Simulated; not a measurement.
# Simulated STM of Cu(221), part 2 of 3

What would an STM show on Cu(221) at several biases?

Plane-wave DFT, PBE, built-in PAW (the session's first sound run).

So far, work function, upper face (eV): step 2 (relaxation) 4.56.

### 3. Images and spectra

This step: plane-wave DFT, PBE, built-in PAW; Tersoff-Hamann images.

In the Tersoff-Hamann model the current follows the density of the states between the Fermi level and the bias, at the tip's place. That density is a faint tail, so the mesh is dense, empty bands are added and converged tightly, and narrow windows give the spectrum.

Input file input.yaml:

```yaml
crystal:
  lattice:
    - [2.55265548, 0.0, 0.0]
    - [0.0, 7.65796644, 0.0]
    - [0.0, 0.0, 25.4233333333]
  atoms:
    - { symbol: Cu, position: [0.5, 0.83333333, 0.3343385342] }
    - { symbol: Cu, position: [0.0, 0.11111111, 0.3580044578] }
    - { symbol: Cu, position: [0.5, 0.38888889, 0.3816703815] }
    - { symbol: Cu, position: [0.0, 0.66666667, 0.4053363052] }
    - { symbol: Cu, position: [0.5, 0.94444444, 0.4290022289] }
    - { symbol: Cu, position: [0.0, 0.2241267701, 0.4527255627] }
    - { symbol: Cu, position: [0.5, 0.5027750414, 0.476963823] }
    - { symbol: Cu, position: [0.0, 0.7823292264, 0.5006169395] }
    - { symbol: Cu, position: [0.5, 0.0594532645, 0.5244060573] }
    - { symbol: Cu, position: [0.0, 0.3367368226, 0.5484662532] }
    - { symbol: Cu, position: [0.5, 0.6177858289, 0.5711575772] }
    - { symbol: Cu, position: [0.0, 0.9004486625, 0.5972344735] }
    - { symbol: Cu, position: [0.5, 0.1733174302, 0.6205324399] }
    - { symbol: Cu, position: [0.0, 0.4486548686, 0.6427735324] }
    - { symbol: Cu, position: [0.5, 0.7235098855, 0.662998851] }
kpoints:
  mp_grid: { grid: [24, 8, 1] }
hamiltonian:
  xc: pbe
scf:
  occupations: { method: fermi_dirac, width: 0.05 }
  convergence: { dr2_threshold: 1.0e-09 }
  n_extra_bands: 30
efield:
  axis: 3
  dipole_correction: true
  ramp_position: 0.97
  ramp_width: 0.06
output:
  band_densities:
    - { e_range: [-0.05, 0] }
    - { e_range: [-0.4, 0] }
    - { e_range: [-1.2, 0] }
    - { e_range: [0, 0.05] }
    - { e_range: [0, 0.4] }
    - { e_range: [0, 1.2] }
    - { e_range: [-2.0, -1.8] }
    - { e_range: [-1.8, -1.6] }
    - { e_range: [-1.6, -1.4] }
    - { e_range: [-1.4, -1.2] }
    - { e_range: [-1.2, -1.0] }
    - { e_range: [-1.0, -0.8] }
    - { e_range: [-0.8, -0.6] }
    - { e_range: [-0.6, -0.4] }
    - { e_range: [-0.4, -0.2] }
    - { e_range: [-0.2, 0.0] }
    - { e_range: [0.0, 0.2] }
    - { e_range: [0.2, 0.4] }
    - { e_range: [0.4, 0.6] }
    - { e_range: [0.6, 0.8] }
    - { e_range: [0.8, 1.0] }
    - { e_range: [1.0, 1.2] }
    - { e_range: [1.2, 1.4] }
    - { e_range: [1.4, 1.6] }
    - { e_range: [1.6, 1.8] }
    - { e_range: [1.8, 2.0] }
  band_residual_tolerance: 0.0001
  dos: { projected: true, e_range: [-5, 4] }
  write_potential: true
  write_density: true
  volumetric_format: npy
```

Run with:

```console
$ dft run input.yaml --threads 4 --pin off --max-ram 6144MiB --backend cpu --events-out ev --progress --plain --runs-dir out
```

Numbers of over 12 decimals in the logs are rounded to 6 here.

The program printed:

```text
[...]
Crystal: 15 atoms, lattice volume = 496.979 Å³
Basis set: ecut = 420 eV, 9785 PW (Γ)
Bands: 173, of which v1, the nominal top of the filled ones, is band 143 counted from 1 (142 counted from 0)
Symmetry: 2 space group operations
[...]
k-points: 65 of 192 (time reversal used)
[...]
SCF iter   1: F=—  HF=-99373.930916 eV  |F-HF|=—  |Δ(HF+E_count)|=         —  Δρ=1.42e-3  dr2=5.08e-2  ethr=1.77e-3  p=-0.003 e·Å  D=-1.11e-3 V/Å  ΔV_dip=0.03 eV  dr2_dipole=2.18e-3  V_vac-E_F(+/−)=4.51/4.49 eV  ⟨swp⟩=6.9  Hψ=45549  notcnv=0  defer=875
[...]
SCF iter  14: F=-99373.947396 eV  HF=-99373.947396 eV  |F-HF|=3.64e-10  |Δ(HF+E_count)|=   2.01e-9  Δρ=1.29e-7  dr2=6.08e-11  ethr=1.00e-12  p=-0.003 e·Å  D=-9.59e-4 V/Å  ΔV_dip=0.02 eV  dr2_dipole=3.04e-13  V_vac-E_F(+/−)=4.55/4.53 eV  ⟨swp⟩=4.4  Hψ=26051  notcnv=0
SCF 1 converged in 14 iterations: F = -99373.947396 eV  dr2 = 6.08e-11
[...]
WARN: The input density's exchange-correlation potential varies sharply where the density is thin. Do not read a vacuum level from v_tot or v_xc, or from such a field of the output density. On a cell that repeats whose density bears no net charge and no dipole along the vacuum's axis use v_es (v_loc + v_h of the components); under efield.dipole_correction with no amplitude use v_es + v_field, which holds any external [...]
SCF converged after 14 iterations
Free energy (F): -99373.947396 eV
[...]
Internal energy: -99373.905835 eV  (E = F + TS)
E sigma→0 (E₀):  -99373.926615 eV
Entropy (-TS):   -0.041561 eV (-2.771 meV/atom)
Fermi energy:    3.081749 eV
Dipole field:    D = -0.000959 V/Å  (p = -0.002633 e·Å, saw-weighted, corrected)
Work function:   Φ+ = 4.5505 eV   Φ− = 4.5261 eV
[...]
--- Band table (eV; the first three rows and the last of 65) ---
  k-point 0: bands = [... 139 lower, 1.6040, 1.6761, 1.7513, 1.7717, 1.9099, 2.2197, 3.0054, 3.6683, ... 26 higher]
  k-point 1: bands = [... 139 lower, 1.6140, 1.6530, 1.7482, 1.7663, 1.8963, 2.3516, 2.9821, 3.3084, ... 26 higher]
  k-point 2: bands = [... 139 lower, 1.6196, 1.6225, 1.7404, 1.7539, 1.9517, 2.5998, 2.7364, 3.2570, ... 26 higher]
  k-point 64: bands = [... 139 lower, 3.5925, 3.6674, 3.7109, 3.7644, 4.3231, 4.5862, 4.6969, 5.1946, ... 26 higher]
--- Band densities, each state counted as filled ---
  window                                       electrons  max residual (eV)  cut levels
  e_range: [-0.05, 0]                           0.208333             3.0e-6           0
  e_range: [-0.4, 0]                            2.218750             3.0e-6           0
  e_range: [-1.2, 0]                            6.729167             3.0e-6           0
  e_range: [0, 0.05]                            0.145833             2.4e-6           0
  e_range: [0, 0.4]                             1.718750             5.0e-5           0
  e_range: [0, 1.2]                             5.604167             5.0e-5           0
  e_range: [-2, -1.8]                          11.625000             1.4e-6           0
  e_range: [-1.8, -1.6]                        14.562500             1.5e-6           0
  e_range: [-1.6, -1.4]                        13.854167             1.7e-6           0
  e_range: [-1.4, -1.2]                         2.614583             1.6e-6           0
  e_range: [-1.2, -1]                           1.270833             1.6e-6           0
  e_range: [-1, -0.8]                           1.145833             1.7e-6           0
  e_range: [-0.8, -0.6]                         1.229167             1.9e-6           0
  e_range: [-0.6, -0.4]                         0.864583             1.8e-6           0
  e_range: [-0.4, -0.2]                         0.843750             1.8e-6           0
  e_range: [-0.2, 0]                            1.375000             3.0e-6           0
  e_range: [0, 0.2]                             0.770833             2.9e-5           0
  e_range: [0.2, 0.4]                           0.947917             5.0e-5           0
  e_range: [0.4, 0.6]                           0.875000             4.2e-5           0
  e_range: [0.6, 0.8]                           1.166667             3.8e-5           0
  e_range: [0.8, 1]                             0.843750             4.1e-5           0
  e_range: [1, 1.2]                             1.000000             4.4e-5           0
  e_range: [1.2, 1.4]                           1.052083             4.5e-5           0
  e_range: [1.4, 1.6]                           1.145833             3.6e-5           0
  e_range: [1.6, 1.8]                           0.614583             4.6e-5           0
  e_range: [1.8, 2]                             0.770833             4.3e-5           0
```

Wall time 5.4 min (4 threads of Arm Neoverse V2, shared host); peak memory 4.3 GiB.

Numbers from this step:

```yaml
energy_at_zero_smearing: -99373.9266 eV
work_function_upper_face: 4.550 eV
work_function_lower_face: 4.526 eV
dipole_along_the_normal: -0.002633 e·Å
decay_constant_at_minus_0p05_v: 1.074 Å⁻¹
decay_constant_at_minus_0p4_v: 1.145 Å⁻¹
decay_constant_at_minus_1p2_v: 1.186 Å⁻¹
decay_constant_at_plus_0p05_v: 1.135 Å⁻¹
decay_constant_at_plus_0p4_v: 1.094 Å⁻¹
decay_constant_at_plus_1p2_v: 1.048 Å⁻¹
step_between_the_vacuum_levels: 0.02437 eV
```

Tip height over the top atom over a1 and a2. Constant current at the density 1.552e-06 e/Å^3, sample bias +0.05 V.

Ten even steps from '_' (2.22 Å) to '@' (3.82 Å):
```
____________________________________
____________________________________
::::::::::::::::::::::::::::::::::::
====================================
************************************
####################################
%%%%%%%%%%%%%%%%%%%%%%%%%%%%%%%%%%%%
%%%%%%%%%%%%%%%%%%%%%%%%%%%%%%%%%%%%
@@@@@@@@@@@@@@@@@@@@@@@@@@@@@@@@@@@@
@@@@@@@@@@@@@@@@@@@@@@@@@@@@@@@@@@@@
@@@@@@@@@@@@@@@@@@@@@@@@@@@@@@@@@@@@
@@@@@@@@@@@@@@@@@@@@@@@@@@@@@@@@@@@@
@@@@@@@@@@@@@@@@@@@@@@@@@@@@@@@@@@@@
@@@@@@@@@@@@@@@@@@@@@@@@@@@@@@@@@@@@
@@@@@@@@@@@@@@@@@@@@@@@@@@@@@@@@@@@@
@@@@@@@@@@@@@@@@@@@@@@@@@@@@@@@@@@@@
@@@@@@@@@@@@@@@@@@@@@@@@@@@@@@@@@@@@
%%%%%%%%%%%%%%%%%%%%%%%%%%%%%%%%%%%%
%%%%%%%%%%%%%%%%%%%%%%%%%%%%%%%%%%%%
####################################
####################################
************************************
++++++++++++++++++++++++++++++++++++
====================================
------------------------------------
::::::::::::::::::::::::::::::::::::
____________________________________
```
Columns: a1 from 0 to 0.944; rows upwards: a2 from 0 to 0.963.

Tip height over the top atom over a1 and a2. Constant current at the density 3.191e-05 e/Å^3, sample bias +0.4 V.

Values in Å, 12 rows by 16 columns, each cell a mean:
```
3.25 3.25 3.25 3.25 3.26 3.26 3.26 3.26 3.26 3.26 3.26 3.26 3.26 3.25 3.25 3.25
3.49 3.49 3.49 3.49 3.50 3.50 3.50 3.50 3.50 3.50 3.50 3.50 3.50 3.49 3.49 3.49
3.66 3.66 3.66 3.66 3.66 3.66 3.67 3.67 3.67 3.67 3.67 3.66 3.66 3.66 3.66 3.66
3.74 3.74 3.74 3.74 3.74 3.75 3.75 3.75 3.75 3.75 3.75 3.75 3.74 3.74 3.74 3.74
3.74 3.74 3.75 3.75 3.75 3.75 3.75 3.75 3.75 3.75 3.75 3.75 3.75 3.75 3.75 3.74
3.69 3.69 3.69 3.69 3.69 3.69 3.69 3.69 3.69 3.69 3.69 3.69 3.69 3.69 3.69 3.69
3.58 3.58 3.58 3.58 3.58 3.58 3.58 3.58 3.58 3.58 3.58 3.58 3.58 3.58 3.58 3.58
3.45 3.45 3.45 3.45 3.45 3.45 3.44 3.44 3.44 3.44 3.45 3.45 3.45 3.45 3.45 3.45
3.28 3.28 3.28 3.28 3.28 3.28 3.28 3.28 3.28 3.28 3.28 3.28 3.28 3.28 3.28 3.28
3.11 3.11 3.11 3.11 3.11 3.11 3.11 3.11 3.11 3.11 3.11 3.11 3.11 3.11 3.11 3.11
2.99 2.99 2.99 2.99 2.99 2.99 2.99 2.99 2.99 2.99 2.99 2.99 2.99 2.99 2.99 2.99
3.03 3.03 3.03 3.03 3.03 3.03 3.03 3.03 3.03 3.03 3.03 3.03 3.03 3.03 3.03 3.03
```
Columns: a1 from 0 to 0.944; rows upwards: a2 from 0 to 0.963.

Tip height over the top atom over a1 and a2. Constant current at the density 5.146e-06 e/Å^3, sample bias -0.05 V.

Ten even steps from '_' (2.67 Å) to '@' (3.79 Å):
```
------------------------------------
====================================
************************************
####################################
%%%%%%%%%%%%%%%%%%%%%%%%%%%%%%%%%%%%
%%%%%%%%%%%%%%%%%%%%%%%%%%%%%%%%%%%%
@@@@@@@@@@@@@@@@@@@@@@@@@@@@@@@@@@@@
@@@@@@@@@@@@@@@@@@@@@@@@@@@@@@@@@@@@
@@@@@@@@@@@@@@@@@@@@@@@@@@@@@@@@@@@@
@@@@@@@@@@@@@@@@@@@@@@@@@@@@@@@@@@@@
@@@@@@@@@@@@@@@@@@@@@@@@@@@@@@@@@@@@
@@@@@@@@@@@@@@@@@@@@@@@@@@@@@@@@@@@@
@@@@@@@@@@@@@@@@@@@@@@@@@@@@@@@@@@@@
%%%%%%%%%%%%%%%%%%%%%%%%%%%%%%%%%%%%
%%%%%%%%%%%%%%%%%%%%%%%%%%%%%%%%%%%%
####################################
####################################
************************************
++++++++++++++++++++++++++++++++++++
====================================
------------------------------------
::::::::::::::::::::::::::::::::::::
....................................
____________________________________
____________________________________
____________________________________
....................................
```
Columns: a1 from 0 to 0.944; rows upwards: a2 from 0 to 0.963.

Tip height over the top atom over a1 and a2. Constant current at the density 2.136e-05 e/Å^3, sample bias -0.4 V.

Ten even steps from '_' (2.86 Å) to '@' (3.78 Å):
```
------------------------------------
++++++++++++++++++++++++++++++++++++
************************************
####################################
%%%%%%%%%%%%%%%%%%%%%%%%%%%%%%%%%%%%
@@@@@@@@@@@@@@@@@@@@@@@@@@@@@@@@@@@@
@@@@@@@@@@@@@@@@@@@@@@@@@@@@@@@@@@@@
@@@@@@@@@@@@@@@@@@@@@@@@@@@@@@@@@@@@
@@@@@@@@@@@@@@@@@@@@@@@@@@@@@@@@@@@@
@@@@@@@@@@@@@@@@@@@@@@@@@@@@@@@@@@@@
@@@@@@@@@@@@@@@@@@@@@@@@@@@@@@@@@@@@
@@@@@@@@@@@@@@@@@@@@@@@@@@@@@@@@@@@@
%%%%%%%%@@@@@@@@%%%%%%@@@@@@@@%%%%%%
%%%%%%%%%%%%%%%%%%%%%%%%%%%%%%%%%%%%
####################################
####################################
************************************
++++++++++++++++++++++++++++++++++++
====================================
------------------------------------
::::::::::::::::::::::::::::::::::::
....................................
____________________________________
____________________________________
____________________________________
__________..................________
::::::::::::::::::::::::::::::::::::
```
Columns: a1 from 0 to 0.944; rows upwards: a2 from 0 to 0.963.

Density over a1 and a2. Constant height 3.5 Å over the top atom, sample bias -0.4 V.

Ten even steps from '0' (0.59 × 1e-5 e/Å³) to '9' (4.12 × 1e-5 e/Å³):
```
111111111111111111
222222222222222222
333333333333333333
444444555555544444
666666666666666666
777777777777777777
888888888888888888
999999999999999999
999999999999999999
999999999999999999
999999999999999999
888888888888888888
777777777777777777
666666666666666666
555555555555555555
444444444444444444
333333333333333333
222222222222222222
111111111111111111
111111111111111111
000000000000000000
000000000000000000
000000000000000000
000000000000000000
000000000000000000
000000000000000000
000000000000000000
```
Columns: a1 from 0 to 0.944; rows upwards: a2 from 0 to 0.963.

Local density of states 4 A over the top atom against energy, zero at the Fermi level; values in e/(Å³ eV):

```
energy (eV)  mean over the cell  over Cu (atom 15)
      -1.90              5.4e-6             9.7e-6
      -1.70              6.2e-6             1.3e-5
      -1.50              5.9e-6             1.3e-5
      -1.30              4.5e-6             8.6e-6
      -1.10              7.3e-6             1.4e-5
      -0.90              7.8e-6             1.5e-5
      -0.70              1.0e-5             1.9e-5
      -0.50              7.9e-6             1.5e-5
      -0.30              7.6e-6             1.3e-5
      -0.10              2.6e-5             4.6e-5
      -0.03              3.5e-5             6.0e-5
       0.03              1.0e-5             1.3e-5
       0.10              2.3e-5             3.9e-5
       0.30              3.0e-5             4.7e-5
       0.50              2.0e-5             3.5e-5
       0.70              4.7e-5             9.1e-5
       0.90              4.8e-5             1.0e-4
       1.10              7.0e-5             1.4e-4
       1.30              6.0e-5             1.1e-4
       1.50              5.2e-5             1.0e-4
       1.70              5.2e-5             9.5e-5
       1.90              3.8e-5             7.1e-5
```

States from 0 to 0.4 eV. Table of planar mean of the window's density by height over the top atom:

```
height over the top atom (Å)  planar mean of the window's density (e/Å³)
                        1.50                                     0.00176
                        1.75                                     0.00113
                        2.00                                      7.0e-4
                        2.25                                      4.3e-4
                        2.50                                      2.6e-4
                        2.75                                      1.6e-4
                        3.00                                      9.3e-5
                        3.25                                      5.5e-5
                        3.50                                      3.2e-5
                        3.75                                      1.9e-5
                        4.00                                      1.1e-5
                        4.25                                      6.2e-6
                        4.50                                      3.6e-6
                        4.75                                      2.0e-6
                        5.00                                      1.2e-6
                        5.25                                      6.7e-7
                        5.50                                      3.8e-7
                        5.75                                      2.2e-7
                        6.00                                      1.3e-7
                        6.25                                      7.2e-8
                        6.50                                      4.2e-8
                        6.75                                      2.4e-8
                        7.00                                      1.4e-8
```

Projected DOS per atom over height of the atomic layer and energy from the Fermi level. Layers: Cu Cu Cu Cu Cu Cu Cu Cu Cu Cu Cu Cu Cu Cu Cu from below.

Values in states/eV, 22 rows by 15 columns, each cell a mean:
```
0.05 0.08 0.06 0.04 0.05 0.05 0.06 0.04 0.06 0.05 0.05 0.04 0.06 0.08 0.06
0.07 0.09 0.08 0.07 0.08 0.06 0.08 0.06 0.08 0.07 0.07 0.07 0.08 0.09 0.08
0.09 0.09 0.08 0.07 0.07 0.08 0.08 0.07 0.08 0.09 0.07 0.07 0.07 0.09 0.10
0.14 0.12 0.12 0.11 0.12 0.12 0.12 0.13 0.12 0.13 0.12 0.11 0.12 0.12 0.14
0.19 0.17 0.15 0.13 0.13 0.14 0.13 0.13 0.13 0.14 0.13 0.12 0.15 0.15 0.18
0.16 0.12 0.11 0.11 0.12 0.14 0.12 0.13 0.11 0.14 0.12 0.11 0.11 0.12 0.15
0.25 0.20 0.18 0.19 0.19 0.19 0.19 0.18 0.18 0.19 0.19 0.18 0.18 0.19 0.24
0.27 0.20 0.20 0.20 0.19 0.21 0.17 0.21 0.17 0.21 0.20 0.19 0.20 0.20 0.26
0.28 0.25 0.25 0.25 0.24 0.24 0.21 0.21 0.21 0.24 0.24 0.24 0.25 0.24 0.28
0.29 0.26 0.24 0.21 0.26 0.21 0.24 0.20 0.23 0.22 0.26 0.21 0.24 0.26 0.28
0.34 0.32 0.32 0.28 0.28 0.27 0.28 0.25 0.28 0.27 0.28 0.28 0.32 0.32 0.33
0.39 0.34 0.38 0.29 0.32 0.29 0.32 0.27 0.32 0.29 0.33 0.29 0.38 0.34 0.38
0.74 0.61 0.61 0.42 0.39 0.37 0.38 0.34 0.37 0.37 0.39 0.43 0.61 0.62 0.70
6.32 4.75 4.62 3.70 3.94 3.82 3.38 3.50 3.42 3.83 3.86 3.63 4.62 4.63 5.75
5.17 4.28 4.63 3.20 3.17 3.19 3.52 3.28 3.49 3.20 3.34 3.17 4.55 4.24 4.78
4.49 3.74 3.96 3.18 2.94 2.83 3.02 2.85 2.99 2.81 2.94 3.28 3.79 3.76 4.47
3.47 4.59 4.18 3.77 3.62 3.74 3.75 3.75 3.74 3.74 3.46 3.67 4.11 4.51 3.42
2.32 2.37 2.51 3.57 2.78 2.91 3.09 3.55 3.17 2.94 2.86 3.39 2.69 2.35 2.59
1.17 1.96 1.74 2.71 2.10 2.21 2.05 1.85 2.04 2.20 2.09 2.94 1.76 1.95 1.60
0.67 1.32 1.28 1.96 2.51 2.54 2.37 2.49 2.38 2.51 2.50 1.97 1.32 1.46 0.83
0.58 0.73 0.81 1.29 1.76 1.59 1.57 1.50 1.54 1.59 1.71 1.30 0.85 0.80 0.65
0.29 0.48 0.47 0.68 1.00 1.02 1.05 1.10 1.05 1.02 1.02 0.70 0.48 0.49 0.33
```
Columns: height of the atomic layer (Å) from 8.5 to 16.9 (not evenly spaced); rows upwards: energy from the Fermi level (eV) from -4.97 to 3.92.

Band density in the cb plane at fractional x = 0.500, with atoms of Cu within 0.2 Å of it.

Ten steps, logarithmic in the rise over the least value, from '0' (0.00 × 1e-2 Å⁻³) to '9' (1.92 × 1e-2 Å⁻³), each cell a mean:
```
01123443222458973333332222222211000000000000
01234444322348974333332122222211110000000000
01234558742335543333332222223222221100000000
01134568842333333344332222232333332100000000
00123445522332222334332223322475443210000000
00112333323322222334333333323797543210000000
00011222223222222333334664322575443210000000
00000111222222122333335997432233443210000000
00000001122222123433334886432233432210000000
00000001222221136874332444433334332110000000
00000012334332136984332223333344332110000000
00000012357752124653333322233344332100000000
00000112369962223333333332233344322100000000
00000112357852223333333322223333321100000000
00001122234432233333333322233333221000000000
00011223333322233333333322455332211000000000
00012233333222333333333223798432110000000000
00112334433222333333443223798532100000000000
00112344433322223334774213566432100000000000
00122344333333222345995212233321000000000000
00123343323345542334663212222211000000000000
```
Columns run along c (16.0 Å, from fractional 0.23 to 0.86 of the cell), rows up along b (7.7 Å). Atoms in or near the plane, at fractional coordinates: Cu at (0.33, 0.83), Cu at (0.38, 0.39), Cu at (0.43, 0.94), Cu at (0.48, 0.50), Cu at (0.52, 0.06), Cu at (0.57, 0.62), Cu at (0.62, 0.17), Cu at (0.66, 0.72).

(Part 2 of 3 ends here.)

[Logs are printed without paths, hosts, clocks, repeated set-up lines and the standing remarks that a program may print on its own settings, such as how far it seeks lower states.]

[Hosts, paths, dates, database ids (printed as entryN), source tags and the programs' standing remarks are cut or masked in the printed files.]
